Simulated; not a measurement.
# A breaking trace: apex to apex contact, between Pb (111) faces with pyramids, part 3 of 7

Wanted: the geometry, energy and conductance at each step of a pull.

DFT PBE, plane waves, PAW; relaxation of a junction, electrodes held but for their tips (the session's first sound run).

So far, conductance of the junction (G₀): step 3 (the open system, displacement 0 Å) 0.369.

**5. Transmission between the leads, displacement 0.3 Å**

This step: DFT PBE, plane waves, PAW; transmission of a junction between electrodes.

The transmission is computed for this geometry in the same way.

Input file input.yaml:

```yaml
crystal:
  lattice:
    - [10.6702413281, 0.0, 0.0]
    - [5.3351206641, 9.2407000546, 0.0]
    - [0.0, 0.0, 29.2311490251]
  atoms:
    - { symbol: Pb, position: [0.722222222, 0.722222222, 1.0e-10] }
    - { symbol: Pb, position: [0.722222222, 0.055555556, 1.0e-10] }
    - { symbol: Pb, position: [0.722222222, 0.388888889, 1.0e-10] }
    - { symbol: Pb, position: [0.055555556, 0.722222222, 1.0e-10] }
    - { symbol: Pb, position: [0.0555555557, 0.0555555557, 1.0e-10] }
    - { symbol: Pb, position: [0.0555555557, 0.3888888887, 1.0e-10] }
    - { symbol: Pb, position: [0.388888889, 0.722222222, 1.0e-10] }
    - { symbol: Pb, position: [0.3888888887, 0.0555555557, 1.0e-10] }
    - { symbol: Pb, position: [0.388888889, 0.388888889, 1.0e-10] }
    - { symbol: Pb, position: [0.8333333333, 0.8333333333, 0.0993485356] }
    - { symbol: Pb, position: [0.833333333, 0.166666667, 0.0993485356] }
    - { symbol: Pb, position: [0.833333333, 0.5, 0.0993485356] }
    - { symbol: Pb, position: [0.166666667, 0.833333333, 0.0993485356] }
    - { symbol: Pb, position: [0.1666666667, 0.1666666667, 0.0993485356] }
    - { symbol: Pb, position: [0.166666667, 0.5, 0.0993485356] }
    - { symbol: Pb, position: [0.5, 0.833333333, 0.0993485356] }
    - { symbol: Pb, position: [0.5, 0.166666667, 0.0993485356] }
    - { symbol: Pb, position: [0.5, 0.5, 0.0993485356] }
    - { symbol: Pb, position: [0.9444444443, 0.9444444443, 0.1986970711] }
    - { symbol: Pb, position: [0.944444444, 0.277777778, 0.1986970711] }
    - { symbol: Pb, position: [0.9444444443, 0.6111111113, 0.1986970711] }
    - { symbol: Pb, position: [0.277777778, 0.944444444, 0.1986970711] }
    - { symbol: Pb, position: [0.277777778, 0.277777778, 0.1986970711] }
    - { symbol: Pb, position: [0.277777778, 0.611111111, 0.1986970711] }
    - { symbol: Pb, position: [0.6111111113, 0.9444444443, 0.1986970711] }
    - { symbol: Pb, position: [0.611111111, 0.277777778, 0.1986970711] }
    - { symbol: Pb, position: [0.611111111, 0.611111111, 0.1986970711] }
    - { symbol: Pb, position: [0.3931051327, 0.3931051327, 0.2908422603] }
    - { symbol: Pb, position: [0.7137897347, 0.3931051327, 0.2908422603] }
    - { symbol: Pb, position: [0.3931051327, 0.7137897347, 0.2908422603] }
    - { symbol: Pb, position: [0.5, 0.5, 0.3725494193] }
    - { symbol: Pb, position: [0.5, 0.5, 0.528102045] }
    - { symbol: Pb, position: [0.6068948673, 0.6068948673, 0.609809204] }
    - { symbol: Pb, position: [0.2862102653, 0.6068948673, 0.609809204] }
    - { symbol: Pb, position: [0.6068948673, 0.2862102653, 0.609809204] }
    - { symbol: Pb, position: [0.388888889, 0.388888889, 0.7019543931] }
    - { symbol: Pb, position: [0.388888889, 0.722222222, 0.7019543931] }
    - { symbol: Pb, position: [0.3888888887, 0.0555555557, 0.7019543931] }
    - { symbol: Pb, position: [0.722222222, 0.388888889, 0.7019543931] }
    - { symbol: Pb, position: [0.722222222, 0.722222222, 0.7019543931] }
    - { symbol: Pb, position: [0.722222222, 0.055555556, 0.7019543931] }
    - { symbol: Pb, position: [0.0555555557, 0.3888888887, 0.7019543931] }
    - { symbol: Pb, position: [0.055555556, 0.722222222, 0.7019543931] }
    - { symbol: Pb, position: [0.0555555557, 0.0555555557, 0.7019543931] }
    - { symbol: Pb, position: [0.5, 0.5, 0.8013029286] }
    - { symbol: Pb, position: [0.5, 0.833333333, 0.8013029286] }
    - { symbol: Pb, position: [0.5, 0.166666667, 0.8013029286] }
    - { symbol: Pb, position: [0.833333333, 0.5, 0.8013029286] }
    - { symbol: Pb, position: [0.8333333333, 0.8333333333, 0.8013029286] }
    - { symbol: Pb, position: [0.833333333, 0.166666667, 0.8013029286] }
    - { symbol: Pb, position: [0.166666667, 0.5, 0.8013029286] }
    - { symbol: Pb, position: [0.166666667, 0.833333333, 0.8013029286] }
    - { symbol: Pb, position: [0.1666666667, 0.1666666667, 0.8013029286] }
    - { symbol: Pb, position: [0.611111111, 0.611111111, 0.9006514641] }
    - { symbol: Pb, position: [0.6111111113, 0.9444444443, 0.9006514641] }
    - { symbol: Pb, position: [0.611111111, 0.277777778, 0.9006514641] }
    - { symbol: Pb, position: [0.9444444443, 0.6111111113, 0.9006514641] }
    - { symbol: Pb, position: [0.9444444443, 0.9444444443, 0.9006514641] }
    - { symbol: Pb, position: [0.944444444, 0.277777778, 0.9006514641] }
    - { symbol: Pb, position: [0.277777778, 0.611111111, 0.9006514641] }
    - { symbol: Pb, position: [0.277777778, 0.944444444, 0.9006514641] }
    - { symbol: Pb, position: [0.277777778, 0.277777778, 0.9006514641] }
kpoints:
  mp_grid: { grid: [4, 4, 1] }
scf:
  occupations: { method: fermi_dirac, width: 0.1 }
hamiltonian:
  xc: pbe
output:
  transmission:
    leads: [[53, 0]]
    e_range: [-0.42, 0.42]
    de: 0.035
    kmesh: [4, 4]
  write_potential: true
  write_density: true
  volumetric_format: npy
```

On the command line:

```sh
dft run input.yaml --threads 16 --pin off --max-ram 61440MiB --backend cuda --events-out ev --progress --plain --runs-dir out --max-vram 78GiB
```

Numbers of over 12 decimals in the logs are rounded to 6 here.

Log:

```text
[...]
Crystal: 62 atoms, lattice volume = 2882.206 Å³
Basis set: ecut = 420 eV, 56227 PW (Γ)
Bands: 521, of which v1, the nominal top of the filled ones, is band 434 counted from 1 (433 counted from 0)
Symmetry: 12 space group operations
[...]
k-points: 4 of 16
[...]
SCF iter   1: F=—  HF=-738192.277745 eV  |F-HF|=—  |Δ(HF+E_count)|=         —  Δρ=1.74e-3  dr2=1.82e0  ethr=1.77e-3  ⟨swp⟩=6.8  Hψ=8212  notcnv=0  defer=8
[...]
SCF iter   8: F=-738192.225609 eV  HF=-738192.225609 eV  |F-HF|=2.27e-8  |Δ(HF+E_count)|=   6.29e-9  Δρ=1.03e-6  dr2=5.08e-8  ethr=1.15e-11  ⟨swp⟩=12.2  Hψ=9621  notcnv=0
SCF 1 converged in 8 iterations: F = -738192.225609 eV  dr2 = 5.08e-8
[...]
transmission: 20 of 148 steps passed
transmission: 31 of 148 steps passed
[...]
transmission: 148 of 148 steps passed
[...]
SCF converged after 8 iterations
[...]
--- Transmission ---
  basis      : 859 plane waves across, 37 finite elements along
  points     : 4, standing for a mesh of 4 x 4
  on the GPU : 4 of these points
[...]
filled         : 7.6 meV under the level at which it is neutral
    channels       : 1.206250e1 a spin
[...]
junction   : crystal 0 to crystal 0, -1.45 to 24.88 Å
    transmission   : 1.956232e-1 a spin
[...]
resistance     : 6.4040e-2 Ω µm² beyond half of each lead's own
```

Wall time 2 min (1 × NVIDIA GB200 with 16 threads of Arm Neoverse V2, shared host); peak memory 9.4 GiB.

Numbers from this step:

| Item | Value |
| --- | --- |
| energy at zero smearing | -738191.6568 eV |
| transmission at the energy nearest the Fermi level, one spin | 0.1956 |
| step of the lead's Hamiltonian | 74.6 meV |
| conductance of the junction | 0.1954 G₀ |

Table of transmission, one spin by energy, zero at the Fermi level:

energy (eV), transmission, one spin and a bar from the least value:
```
   -0.420      0.208 #########
   -0.385      0.211 ##########
   -0.350      0.213 ##########
   -0.315      0.213 ##########
   -0.280      0.207 ########
   -0.245      0.203 #######
   -0.210      0.200 #####
   -0.175      0.190 ##
   -0.140      0.186 
   -0.105      0.185 
   -0.070      0.191 ##
   -0.035      0.196 ####
    0.000      0.196 ####
    0.035      0.199 #####
    0.070      0.204 #######
    0.105      0.203 #######
    0.140      0.202 ######
    0.175      0.212 ##########
    0.210      0.216 ###########
    0.245      0.219 ############
    0.280      0.225 ###############
    0.315      0.235 ##################
    0.350      0.244 ######################
    0.385      0.255 ##########################
    0.420      0.266 ##############################
```

The conductance is 0.195 G₀. The conductance is 0.53 times that of the last run that gave one. The lead's Hamiltonian steps by 74.6 meV, which the program calls too much for a lead. The largest term of the program's error estimate is 51 %, from band edges of the leads and from resonances.

**6. Relaxation of the scattering region, displacement 0.6 Å**

This step: DFT PBE, plane waves, PAW; relaxation of a junction, electrodes held but for their tips.

The electrodes are moved to a displacement of 0.6 Å, starting from the last relaxed geometry, with the added length put in thirds behind each tip atom and into one gap between the tips; the free atoms then relax.

The cell differs from the one that the last finished run ended in (c 29.231 → 29.531 Å).

Input file input.yaml:

```yaml
crystal:
  lattice:
    - [10.6702413281, 0.0, 0.0]
    - [5.3351206641, 9.2407000546, 0.0]
    - [0.0, 0.0, 29.5311490251]
  atoms:
    - { symbol: Pb, position: [0.722222222, 0.722222222, 0.0] }
    - { symbol: Pb, position: [0.722222222, 0.055555556, 0.0] }
    - { symbol: Pb, position: [0.722222222, 0.388888889, 0.0] }
    - { symbol: Pb, position: [0.055555556, 0.722222222, 0.0] }
    - { symbol: Pb, position: [0.055555556, 0.055555556, 0.0] }
    - { symbol: Pb, position: [0.055555556, 0.388888889, 0.0] }
    - { symbol: Pb, position: [0.388888889, 0.722222222, 0.0] }
    - { symbol: Pb, position: [0.388888889, 0.055555556, 0.0] }
    - { symbol: Pb, position: [0.388888889, 0.388888889, 0.0] }
    - { symbol: Pb, position: [0.833333333, 0.833333333, 0.098339277] }
    - { symbol: Pb, position: [0.833333333, 0.166666667, 0.098339277] }
    - { symbol: Pb, position: [0.833333333, 0.5, 0.098339277] }
    - { symbol: Pb, position: [0.166666667, 0.833333333, 0.098339277] }
    - { symbol: Pb, position: [0.166666667, 0.166666667, 0.098339277] }
    - { symbol: Pb, position: [0.166666667, 0.5, 0.098339277] }
    - { symbol: Pb, position: [0.5, 0.833333333, 0.098339277] }
    - { symbol: Pb, position: [0.5, 0.166666667, 0.098339277] }
    - { symbol: Pb, position: [0.5, 0.5, 0.098339277] }
    - { symbol: Pb, position: [0.944444444, 0.944444444, 0.196678554] }
    - { symbol: Pb, position: [0.944444444, 0.277777778, 0.196678554] }
    - { symbol: Pb, position: [0.944444444, 0.611111111, 0.196678554] }
    - { symbol: Pb, position: [0.277777778, 0.944444444, 0.196678554] }
    - { symbol: Pb, position: [0.277777778, 0.277777778, 0.196678554] }
    - { symbol: Pb, position: [0.277777778, 0.611111111, 0.196678554] }
    - { symbol: Pb, position: [0.611111111, 0.944444444, 0.196678554] }
    - { symbol: Pb, position: [0.611111111, 0.277777778, 0.196678554] }
    - { symbol: Pb, position: [0.611111111, 0.611111111, 0.196678554] }
    - { symbol: Pb, position: [0.393105133, 0.393105133, 0.287887662] }
    - { symbol: Pb, position: [0.713789735, 0.393105133, 0.287887662] }
    - { symbol: Pb, position: [0.393105133, 0.713789735, 0.287887662] }
    - { symbol: Pb, position: [0.5, 0.5, 0.372151032] }
    - { symbol: Pb, position: [0.5, 0.5, 0.52950969] }
    - { symbol: Pb, position: [0.606894867, 0.606894867, 0.613773061] }
    - { symbol: Pb, position: [0.286210265, 0.606894867, 0.613773061] }
    - { symbol: Pb, position: [0.606894867, 0.286210265, 0.613773061] }
    - { symbol: Pb, position: [0.388888889, 0.388888889, 0.704982168] }
    - { symbol: Pb, position: [0.388888889, 0.722222222, 0.704982168] }
    - { symbol: Pb, position: [0.388888889, 0.055555556, 0.704982168] }
    - { symbol: Pb, position: [0.722222222, 0.388888889, 0.704982168] }
    - { symbol: Pb, position: [0.722222222, 0.722222222, 0.704982168] }
    - { symbol: Pb, position: [0.722222222, 0.055555556, 0.704982168] }
    - { symbol: Pb, position: [0.055555556, 0.388888889, 0.704982168] }
    - { symbol: Pb, position: [0.055555556, 0.722222222, 0.704982168] }
    - { symbol: Pb, position: [0.055555556, 0.055555556, 0.704982168] }
    - { symbol: Pb, position: [0.5, 0.5, 0.803321445] }
    - { symbol: Pb, position: [0.5, 0.833333333, 0.803321445] }
    - { symbol: Pb, position: [0.5, 0.166666667, 0.803321445] }
    - { symbol: Pb, position: [0.833333333, 0.5, 0.803321445] }
    - { symbol: Pb, position: [0.833333333, 0.833333333, 0.803321445] }
    - { symbol: Pb, position: [0.833333333, 0.166666667, 0.803321445] }
    - { symbol: Pb, position: [0.166666667, 0.5, 0.803321445] }
    - { symbol: Pb, position: [0.166666667, 0.833333333, 0.803321445] }
    - { symbol: Pb, position: [0.166666667, 0.166666667, 0.803321445] }
    - { symbol: Pb, position: [0.611111111, 0.611111111, 0.901660723] }
    - { symbol: Pb, position: [0.611111111, 0.944444444, 0.901660723] }
    - { symbol: Pb, position: [0.611111111, 0.277777778, 0.901660723] }
    - { symbol: Pb, position: [0.944444444, 0.611111111, 0.901660723] }
    - { symbol: Pb, position: [0.944444444, 0.944444444, 0.901660723] }
    - { symbol: Pb, position: [0.944444444, 0.277777778, 0.901660723] }
    - { symbol: Pb, position: [0.277777778, 0.611111111, 0.901660723] }
    - { symbol: Pb, position: [0.277777778, 0.944444444, 0.901660723] }
    - { symbol: Pb, position: [0.277777778, 0.277777778, 0.901660723] }
kpoints:
  mp_grid: { grid: [2, 2, 1] }
scf:
  occupations: { method: fermi_dirac, width: 0.1 }
hamiltonian:
  xc: pbe
relax:
  constraints:
    - { sites: [0, 1, 2, 3, 4, 5, 6, 7, 8, 9, 10, 11, 12, 13, 14, 15, 16, 17, 18, 19, 20, 21, 22, 23, 24, 25, 26, 35, 36, 37, 38, 39, 40, 41, 42, 43, 44, 45, 46, 47, 48, 49, 50, 51, 52, 53, 54, 55, 56, 57, 58, 59, 60, 61] }
  f_tol: 0.05
  max_steps: 45
```

Log:

```text
[...]
Crystal: 62 atoms, lattice volume = 2911.786 Å³
Basis set: ecut = 420 eV, 56865 PW (Γ), exchange–correlation on 144×144×400 points (8 copies of the dense FFT grid, shifted against one another)
Bands: 521, of which v1, the nominal top of the filled ones, is band 434 counted from 1 (433 counted from 0)
Symmetry: 12 space group operations
[...]
k-points: 2 of 4
[...]
- { symbol: Pb, position: [0.055556, 0.388889, -3.06451605579194e-10] }
    - { symbol: Pb, position: [0.388888889, 0.722222222, -3.06451605579194e-10] }
    - { symbol: Pb, position: [0.388889, 0.055556, -3.06451605579194e-10] }
    - { symbol: Pb, position: [0.388889, 0.388889, -3.06451605579194e-10] }
[...]
- { symbol: Pb, position: [0.944444, 0.277778, 0.901661] }
    - { symbol: Pb, position: [0.277777778, 0.611111111, 0.901661] }
    - { symbol: Pb, position: [0.277778, 0.944444, 0.901661] }
    - { symbol: Pb, position: [0.277778, 0.277777778, 0.901661] }
[key lines of the parts left out:]
SCF converged after 4 iterations
```

Run time: 3.4 s. Hardware: 1 × NVIDIA GB200 with 16 threads; peak memory 1.8 GiB; 8.4 s of CPU time.

Step by step:

```
step  energy less that of the first step (eV)  largest force component (eV/Å)
   1                                   0.0000                          0.4449
   2                                  -0.0465                          0.0402
   3                                  -0.0465                          0.0400
```

Forces are held to the 12 operations that the run works with; a distortion that breaks them can't arise in this run.

The atoms that moved most (Å):

```
atom      dx      dy      dz  length
Pb32   0.000   0.000   0.093   0.093
Pb31   0.000   0.000  -0.093   0.093
Pb29  -0.005   0.003  -0.005   0.007
Pb30   0.000  -0.006  -0.005   0.007
Pb28   0.005   0.003  -0.005   0.007
Pb34   0.005  -0.003   0.005   0.007
Pb35   0.000   0.006   0.005   0.007
Pb33  -0.005  -0.003   0.005   0.007
```

The largest force component on a free atom ends at 0.040 eV/Å, under the limit of 0.05. The apex atoms end 4.83 Å apart.

[end of part 3 of 7]

[Logs are printed without paths, hosts, clocks, repeated set-up lines and the standing remarks that a program may print on its own settings, such as how far it seeks lower states.]

[Hosts, paths, dates, database ids (printed as entryN), source tags and the programs' standing remarks are cut or masked in the printed files.]
